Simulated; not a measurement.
# SnGe (model cell, started as wurtzite): phonon inputs changed, part 2 of 2

Wanted: the effect of changed and faulty phonon settings on SnGe (model cell, started as wurtzite).

DFT LDA, scalar-relativistic, plane waves, PAW; PAW set soft_1.

So far, highest frequency on the path or at a solved wavevector (cm⁻¹): step 3 (response at finite wavevector) 237.

The structure was built from a prototype and need not be the compound's stable phase.

### 4. Test: another q mesh

The change under test: another q mesh. The response couples k to k + q. Against the base run the input also has a cap on SCF iterations.

Contents of input.yaml:

```yaml
crystal:
  lattice:
    - [4.2675118304, -2.9397e-06, 0.0]
    - [-2.1337533693, 3.6957751259, 0.0]
    - [0.0, 0.0, 7.0268211067]
  atoms:
    - { symbol: Ge, position: [0.3333333333, 0.6666666667, 0.0002850668] }
    - { symbol: Ge, position: [0.6666666667, 0.3333333333, 0.5002850668] }
    - { symbol: Sn, position: [0.3333333333, 0.6666666667, 0.3747149332] }
    - { symbol: Sn, position: [0.6666666667, 0.3333333333, 0.8747149332] }
kpoints:
  mp_grid: { grid: [12, 12, 6] }
hamiltonian:
  xc: lda
  pseudopotentials: { kind: paw, paw: { folder: soft_1 }, xc_functional: pbe }
scf:
  occupations: { method: methfessel_paxton, width: 0.2 }
  max_iter: 70
output:
  eigenvalues: true
phonons:
  method: dfpt
  qmesh: [5, 5, 5]
  temperatures: { t_max: 1000, t_step: 50 }
  qpath:
    path:
      - [[0.0, 0.0, 0.0], [0.5, 0.0, 0.0], [0.33333333, 0.33333333, 0.0], [0.0, 0.0, 0.0], [0.0, 0.0, 0.5], [0.5, 0.0, 0.5], [0.33333333, 0.33333333, 0.5], [0.0, 0.0, 0.5]]
      - [[0.5, 0.0, 0.5], [0.5, 0.0, 0.0]]
      - [[0.33333333, 0.33333333, 0.5], [0.33333333, 0.33333333, 0.0]]
    npoints: 10
```

Launch:

```
> dft run input.yaml --threads 4 --pin off --max-ram 10240MiB --backend cpu --events-out ev --progress --plain --runs-dir out
```

Numbers of over 12 decimals in the logs are rounded to 6 here.

Output:

```text
Warning: phonons: the dynamical matrix that this run interpolates holds no multipole term above the dipole-dipole one, and a site of this crystal is no centre of inversion, so its interpolated transverse optical and acoustic branches and sound speeds can stay off near Gamma, and the density of states and the thermodynamics with them. What a run solves at a wave vector of phonons.qpoints, Gamma apart, where the deck admits one, is free of this, and under fd what a larger phonons.supercell samples
Warning: the 12x12x6 k mesh does not hold 124 of the 125 requested q, among them q = (0, 0, 0.2) of phonons.qmesh (the mesh's divisions times q: (0, 0, 1.200000)), which it misses, and the deck smears. If the converged state has partly filled bands (fractional occupations, or a band filled at one k or k + q and empty at another: a metal; a gapped crystal whose smearing reaches a band edge, as Fermi-Dirac does for a gap under about twenty widths; or one whose k mesh leaves the Fermi level beyond a band edge at some k + q) the run will refuse this, after the SCF or at the pair pass of the first q whose k + q partners show such bands. [rest of the remark cut]
Warning: the 12x12x6 k mesh does not hold 124 of the 125 requested q, among them q = (0, 0, 0.2) of phonons.qmesh (the mesh's divisions times q: (0, 0, 1.200000)), which it misses. Where each spin channel of the converged state fills one whole number of bands, its own, at every k and k + q (a gapped crystal under scf.occupations.method: fixed, without spin polarisation, is such a state), the run solves such a q all t [...]
Engine: dft, x86_64-unknown-linux-gnu
Pseudopotentials: kind: paw
Pseudopotential: Ge, paw, valence charge 14, recommended cutoff 420 eV (normal), soft_1/Ge.paw
Pseudopotential: Sn, paw, valence charge 14, recommended cutoff 420 eV (normal), soft_1/Sn.paw
Functional definition: SPW92
  exchange = slater_x
  correlation = pw_c
Crystal: 4 atoms, lattice volume = 110.825 Å³
Basis set: ecut = 420 eV (smoothed over ±3.0 %; plane waves to 437.0 eV, density to 1747.9 eV), 2309 PW (Γ), exchange–correlation on 60×60×96 points (8 copies of the dense FFT grid, shifted against one another)
Bands: 34, of which v1, the nominal top of the filled ones, is band 28 counted from 1 (27 counted from 0)
Symmetry: 12 space group operations
k-points: 242 of 864 (irreducible under 2 space group operations, time reversal used)
Non-local potential: Ge, projectors of the file, l = 0: 2, l = 1: 2, l = 2: 3, l = 3: 1
Non-local potential: Sn, projectors of the file, l = 0: 2, l = 1: 2, l = 2: 2, l = 3: 1
PAW form: soft (Blöchl's): semilocal exchange-correlation on the pseudo side does not see the compensation charge
[...]
SCF 2 converged in 6 iterations: F = -20190.413696 eV  dr2 = 7.28e-12
phonons: the bands overlap, so this run is a metal and interpolates without the dipole-dipole term. If the crystal is really an insulator or semiconductor, its LO-TO splitting is missing
DFPT response loops at Γ: preconditioner auto → Kerker (q_TF=auto, 2.435 Å⁻¹) (partly filled bands, converged f_vac=0.067); β = 1.00, the filter's whole step (`scf.mixing.beta` (0.50) is not read by the response loops under this deck's `scf.mixing.preconditioner`; to damp them name `kerker` or `kerker_dos`, under which they read `scf.mixing.beta`, and type it under 1.00, their step now; both keys bind the ground state too); Broyden in place of MSR1
Step failed. What follows is not a result of the run: it is the report of the last solve that finished, which converged after 10 SCF iterations.
Free energy (F): -20190.413696 eV
Harris-Foulkes:  -20190.413696 eV  (|F-HF|=7.28e-12)
Internal energy: -20190.414605 eV  (E = F + TS)
E sigma→0 (E₀):  -20190.413923 eV
Entropy (-TS):   0.000909 eV (0.227 meV/atom)
Fermi energy:    8.194480 eV
Step filling:    the computed levels leave a gap of 0.0000 eV = 0.0 smearing widths at the electron count; against every level under it full and every level over it empty, smearing changes F+E_penalty+E_count by +0.116 meV and its σ→0 estimate by -0.111 meV
--- Per-component energies (eV) ---
  E_band       = -552.488785
  E_kinetic    = 526.474396
  E_local      = -7178.722547  (includes V_loc(G=0)·N_el)
  E_nonlocal   = 739.896674
  E_hartree    = 3447.572367
  E_xc         = -393.211259
  E_vxc        = -294.046650  (∫ρ·V_xc dr)
  E_paw        = -12319.685202  (= ΣΔE_a)
  E_vpaw       = -1241.235789  (= ΣTr[D̂ρ^β])
  E_aug_tail   = 0.000470  (compensation charges beyond the density's cutoff)
  E_ewald      = -5017.405939
  E_core_change = 4.666435  (= ΣΔE_core)
  E_smearing   = 0.000909  (= −TS)
  E_closure    = 0.000000  (closes the sum)
  Σ components = -20190.413696   (vs F -20190.413696, Δ=0.00e0)
--- Band table (eV; the first three rows and the last of 242) ---
  k-point 0: bands = [... 24 lower, 6.8413, 7.5597, 7.8956, 8.0807, 8.3013, 8.3013, 10.3433, 10.3433, ... 2 higher]
  k-point 1: bands = [... 24 lower, 6.9096, 6.9096, 7.9748, 8.1430, 8.1430, 8.8974, 10.5012, 10.5012, ... 2 higher]
  k-point 2: bands = [... 24 lower, 7.1083, 7.1083, 7.7921, 7.7921, 8.2087, 8.9701, 10.8717, 10.8717, ... 2 higher]
  k-point 241: bands = [... 24 lower, 4.8019, 4.8019, 6.1121, 6.1121, 9.5182, 9.5182, 11.9683, 11.9683, ... 2 higher]
End of that report.
Error: the 12x12x6 k mesh cannot serve 124 of the 125 requested q, among them q = (0, 0, 0.2) of phonons.qmesh (the mesh's divisions times q: (0, 0, 1.200000)), which it misses, and this state has partly filled bands (fractional occupations, or a band filled at one k or k + q and empty at another: a metal; a gapped crystal whose smearing reaches a band edge, as Fermi-Dirac does for a gap under about twenty widths; or one whose k mesh leaves the Fermi level beyond a band edge at some k + q). For such a state the DFPT dynamical matrix is right only where every k + q is again a mesh point; [rest of the remark cut]
```

Elapsed: 12 s, on 4 threads of AMD EPYC 9R45 (Zen 5), shared host; peak memory 2 GiB.

The run ended with an error after its SCF cycle had converged; no result of it is taken.

The fault put into the input: a q mesh that the k mesh doesn't hold.

### 5. Test: a typed displacement of 0.002 Å

The change under test: a typed displacement of 0.002 Å. A short step drowns in force noise and a long one picks up anharmonic terms. Against the base run the input also has finite displacements, to which this key belongs, in place of linear response, in the unit cell.

input.yaml, the sections that differ from step 4:

```yaml
scf:
  occupations: { method: methfessel_paxton, width: 0.2 }
phonons:
  method: fd
  supercell: [1, 1, 1]
  amplitude: 0.002
# crystal, kpoints, hamiltonian, output: as in step 4
```

Output:

```text
[...]
Crystal: 4 atoms, lattice volume = 110.825 Å³
Basis set: ecut = 420 eV, 2177 PW (Γ)
Bands: 34, of which v1, the nominal top of the filled ones, is band 28 counted from 1 (27 counted from 0)
Symmetry: 12 space group operations
k-points: 76 of 864 (time reversal used)
[...]
SCF iter   1: F=—  HF=-20190.746089 eV  |F-HF|=—  |Δ(HF+E_count)|=         —  Δρ=2.87e-2  dr2=1.08e0  ethr=3.10e-3  ⟨swp⟩=6.1  Hψ=11189  notcnv=0
[...]
SCF iter  10: F=-20190.413701 eV  HF=-20190.413701 eV  |F-HF|=0.00e0  |Δ(HF+E_count)|=  2.91e-11  S|Δr|=    0.00e0  Δρ=6.29e-8  dr2=4.41e-12  ethr=1.00e-12  ⟨swp⟩=10.4  Hψ=11666  notcnv=0
SCF 1 converged in 10 iterations: F = -20190.413701 eV  dr2 = 4.41e-12
[...]
Symmetry: 2 space group operations
k-points: 242 of 864 (time reversal used)
[...]
SCF iter  10: F=-20190.413683 eV  HF=-20190.413683 eV  |F-HF|=7.28e-12  |Δ(HF+E_count)|=    0.00e0  S|Δr|=    0.00e0  Δρ=3.38e-8  dr2=1.69e-12  ethr=1.00e-12  ⟨swp⟩=6.0  Hψ=36994  notcnv=0
SCF 2 converged in 10 iterations: F = -20190.413683 eV  dr2 = 1.69e-12
[...]
SCF iter   4: F=-20190.413682 eV  HF=-20190.413682 eV  |F-HF|=3.64e-12  |Δ(HF+E_count)|=  7.28e-12  S|Δr|=    0.00e0  Δρ=3.18e-8  dr2=1.78e-12  ethr=1.00e-12  ⟨swp⟩=6.0  Hψ=32652  notcnv=0
SCF 3 converged in 4 iterations: F = -20190.413682 eV  dr2 = 1.78e-12
[...]
SCF iter  10: F=-20190.413682 eV  HF=-20190.413682 eV  |F-HF|=7.28e-12  |Δ(HF+E_count)|=  7.28e-12  S|Δr|=    0.00e0  Δρ=1.93e-8  dr2=7.48e-13  ethr=1.00e-12  ⟨swp⟩=5.9  Hψ=32847  notcnv=0
SCF 4 converged in 10 iterations: F = -20190.413682 eV  dr2 = 7.48e-13
[...]
SCF iter   4: F=-20190.413682 eV  HF=-20190.413682 eV  |F-HF|=0.00e0  |Δ(HF+E_count)|=  3.64e-12  S|Δr|=    0.00e0  Δρ=2.39e-8  dr2=9.03e-13  ethr=1.00e-12  ⟨swp⟩=5.3  Hψ=31609  notcnv=0
SCF 5 converged in 4 iterations: F = -20190.413682 eV  dr2 = 9.03e-13
SCF converged after 10 iterations
[...]
Free energy (F): -20190.413701 eV
[...]
Internal energy: -20190.414610 eV  (E = F + TS)
E sigma→0 (E₀):  -20190.413929 eV
Entropy (-TS):   0.000909 eV (0.227 meV/atom)
Fermi energy:    8.194478 eV
[...]
--- Band table (eV; the first three rows and the last of 76) ---
  k-point 0: bands = [... 24 lower, 6.8413, 7.5597, 7.8955, 8.0807, 8.3013, 8.3013, 10.3433, 10.3433, ... 2 higher]
  k-point 1: bands = [... 24 lower, 6.9096, 6.9096, 7.9748, 8.1430, 8.1430, 8.8974, 10.5013, 10.5013, ... 2 higher]
  k-point 2: bands = [... 24 lower, 7.1083, 7.1083, 7.7921, 7.7921, 8.2087, 8.9701, 10.8717, 10.8717, ... 2 higher]
  k-point 75: bands = [... 24 lower, 4.3291, 4.3291, 6.3455, 6.3455, 9.2692, 9.2692, 11.9262, 11.9262, ... 2 higher]
--- Phonons: 4 displaced members + reference (amplitude 0.002 Å, Σ member SCF iterations 28) ---
  symmetry images taken by strict's conditions (phonons.symmetry_images: auto; settled by no image being taken that strict refuses); asymmetry of the core-correction force 5.1e-8 eV/Å at the most on a site, 1.0e-7 eV/Å summed over every site of the supercell
  ASR residual: 5.135e-5 → 0.000e0 eV/Å²; symmetrization residual: 2.766e-5 eV/Å²
  largest component of a force at the reference: 3.3e-7 eV/Å
  ASR residual per site (eV/Å²): 5.14e-5 5.14e-5 9.40e-6 9.40e-6
[...]
```

The job ended after 20 s (4 threads; peak memory 1.1 GiB; 77 s of CPU time).

Numbers from this step:

```
sum-rule residual before enforcement : 5.14e-5 eV/Å²
```

Patterns of degenerate modes are one choice out of their space. Modes at Γ, with each element's share of the kinetic energy:

```csv
mode,frequency (cm⁻¹),symmetry,Ge %,Sn %
1,0.0,acoustic,38,62
2,0.0,acoustic,38,62
3,0.0,acoustic,38,62
4,37.0,E2,38,62
5,37.0,E2,38,62
6,158.2,B1,9,91
7,207.6,B1,91,9
8,227.2,E2,62,38
9,227.2,E2,62,38
10,236.2,A1,62,38
11,237.0,E1,62,38
12,237.0,E1,62,38
```

With finite displacements and a typed displacement of 0.002 Å in place of linear response, the modes at Γ move by less than 0.1 cm⁻¹.

### 6. Test: a typed displacement of 0.03 Å

The change under test: a typed displacement of 0.03 Å. A short step drowns in force noise and a long one picks up anharmonic terms. Against the base run the input also has finite displacements, to which this key belongs, in place of linear response, in the unit cell.

input.yaml: that of step 5 with these lines changed.

```diff
@@ -22,2 +22,2 @@
   supercell: [1, 1, 1]
-  amplitude: 0.002
+  amplitude: 0.03
```

Output:

```text
[...]
Crystal: 4 atoms, lattice volume = 110.825 Å³
Basis set: ecut = 420 eV, 2177 PW (Γ)
Bands: 34, of which v1, the nominal top of the filled ones, is band 28 counted from 1 (27 counted from 0)
Symmetry: 12 space group operations
k-points: 76 of 864 (time reversal used)
[...]
SCF iter   1: F=—  HF=-20190.746089 eV  |F-HF|=—  |Δ(HF+E_count)|=         —  Δρ=2.87e-2  dr2=1.08e0  ethr=3.10e-3  ⟨swp⟩=6.1  Hψ=11189  notcnv=0
[...]
SCF iter   9: F=-20190.413701 eV  HF=-20190.413701 eV  |F-HF|=1.46e-10  |Δ(HF+E_count)|=  4.95e-10  S|Δr|=    0.00e0  Δρ=4.52e-7  dr2=2.40e-10  ethr=1.79e-12  ⟨swp⟩=10.8  Hψ=11974  notcnv=0
SCF 1 converged in 9 iterations: F = -20190.413701 eV  dr2 = 2.40e-10
[...]
Symmetry: 2 space group operations
k-points: 242 of 864 (time reversal used)
[...]
SCF iter  11: F=-20190.409563 eV  HF=-20190.409563 eV  |F-HF|=1.46e-11  |Δ(HF+E_count)|=  1.09e-10  S|Δr|=    0.00e0  Δρ=1.60e-7  dr2=4.57e-11  ethr=1.00e-12  ⟨swp⟩=5.0  Hψ=28887  notcnv=0
SCF 2 converged in 11 iterations: F = -20190.409563 eV  dr2 = 4.57e-11
[...]
SCF iter   8: F=-20190.409373 eV  HF=-20190.409373 eV  |F-HF|=3.64e-11  |Δ(HF+E_count)|=  1.46e-11  S|Δr|=    0.00e0  Δρ=1.20e-7  dr2=4.25e-11  ethr=1.00e-12  ⟨swp⟩=4.9  Hψ=29176  notcnv=0
SCF 3 converged in 8 iterations: F = -20190.409373 eV  dr2 = 4.25e-11
[...]
SCF iter  11: F=-20190.409413 eV  HF=-20190.409413 eV  |F-HF|=7.28e-12  |Δ(HF+E_count)|=  2.91e-11  S|Δr|=    0.00e0  Δρ=1.72e-7  dr2=6.66e-11  ethr=1.00e-12  ⟨swp⟩=5.0  Hψ=30300  notcnv=0
SCF 4 converged in 11 iterations: F = -20190.409413 eV  dr2 = 6.66e-11
[...]
SCF iter   8: F=-20190.409419 eV  HF=-20190.409419 eV  |F-HF|=7.28e-12  |Δ(HF+E_count)|=  4.37e-11  S|Δr|=    0.00e0  Δρ=8.22e-8  dr2=1.77e-11  ethr=1.00e-12  ⟨swp⟩=4.4  Hψ=28932  notcnv=0
SCF 5 converged in 8 iterations: F = -20190.409419 eV  dr2 = 1.77e-11
SCF converged after 9 iterations
[...]
Free energy (F): -20190.413701 eV
[...]
Internal energy: -20190.414610 eV  (E = F + TS)
E sigma→0 (E₀):  -20190.413929 eV
Entropy (-TS):   0.000909 eV (0.227 meV/atom)
Fermi energy:    8.194479 eV
[...]
--- Band table (eV; the first three rows and the last of 76) ---
  k-point 0: bands = [... 24 lower, 6.8413, 7.5597, 7.8955, 8.0807, 8.3013, 8.3013, 10.3433, 10.3433, ... 2 higher]
  k-point 1: bands = [... 24 lower, 6.9096, 6.9096, 7.9748, 8.1430, 8.1430, 8.8974, 10.5013, 10.5013, ... 2 higher]
  k-point 2: bands = [... 24 lower, 7.1083, 7.1083, 7.7921, 7.7921, 8.2087, 8.9701, 10.8717, 10.8717, ... 2 higher]
  k-point 75: bands = [... 24 lower, 4.3291, 4.3291, 6.3455, 6.3455, 9.2692, 9.2692, 11.9262, 11.9262, ... 2 higher]
[...]
ASR residual: 5.492e-3 → 0.000e0 eV/Å²; symmetrization residual: 5.499e-3 eV/Å²
  largest component of a force at the reference: 2.8e-7 eV/Å
  ASR residual per site (eV/Å²): 5.49e-3 5.49e-3 5.47e-3 5.47e-3
[...]
```

Wall time 24 s (4 threads); peak memory 1.1 GiB.

Numbers from this step:

* sum-rule residual before enforcement: 0.005492 eV/Å²
* lowest optical zone-centre mode: 36.86 cm⁻¹

Patterns of degenerate modes are one choice out of their space. Modes at Γ, with each element's share of the kinetic energy:

```
mode  frequency (cm⁻¹)  symmetry  Ge %  Sn %
   1               0.0  acoustic    38    62
   2               0.0  acoustic    38    62
   3               0.0  acoustic    38    62
   4              36.9        E2    38    62
   5              36.9        E2    38    62
   6             158.1        B1     9    91
   7             207.6        B1    91     9
   8             227.2        E2    62    38
   9             227.2        E2    62    38
  10             236.0        A1    62    38
  11             237.0        E1    62    38
  12             237.0        E1    62    38
```

With finite displacements and a typed displacement of 0.03 Å in place of linear response, the modes at Γ move by up to 0.2 cm⁻¹.

### 7. Summary of results

```json
{
  "highest optical mode at the zone centre (no LO-TO term), base": "237 cm⁻¹",
  "lowest optical zone-centre mode, base": "37.0 cm⁻¹",
  "highest optical mode at the zone centre (no LO-TO term), a typed displacement of 0.002 Å": "237 cm⁻¹",
  "lowest optical zone-centre mode, a typed displacement of 0.002 Å": "37.0 cm⁻¹",
  "highest optical mode at the zone centre (no LO-TO term), a typed displacement of 0.03 Å": "237 cm⁻¹",
  "lowest optical zone-centre mode, a typed displacement of 0.03 Å": "36.9 cm⁻¹"
}
```

What this shows: With another q mesh the run ended with an error: a q mesh that the k mesh doesn't hold. With finite displacements and a typed displacement of 0.002 Å in place of linear response, the modes at Γ move by less than 0.1 cm⁻¹. With finite displacements and a typed displacement of 0.03 Å in place of linear response, the modes at Γ move by up to 0.2 cm⁻¹. Where the functional closes the gap at Γ, the partly filled states at that one point of a Γ-centred mesh soften the zone-centre modes by up to a few per cent. With no gap, or one that is small against the smearing, the frequencies hang on the k mesh and the smearing, most of all near Kohn anomalies. Spin-orbit coupling is left out, which can matter for the heavy elements here. The PAW files were made for PBE and serve the other functionals too. The starting cell was built on a prototype and not taken from a measurement, so the phase need not exist. These are harmonic frequencies at zero temperature: anharmonic shifts, linewidths and thermal expansion are left out.

[Logs are printed without paths, hosts, clocks, repeated set-up lines and the standing remarks that a program may print on its own settings, such as how far it seeks lower states.]

[Hosts, paths, dates, database ids (printed as entryN), source tags and the programs' standing remarks are cut or masked in the printed files.]
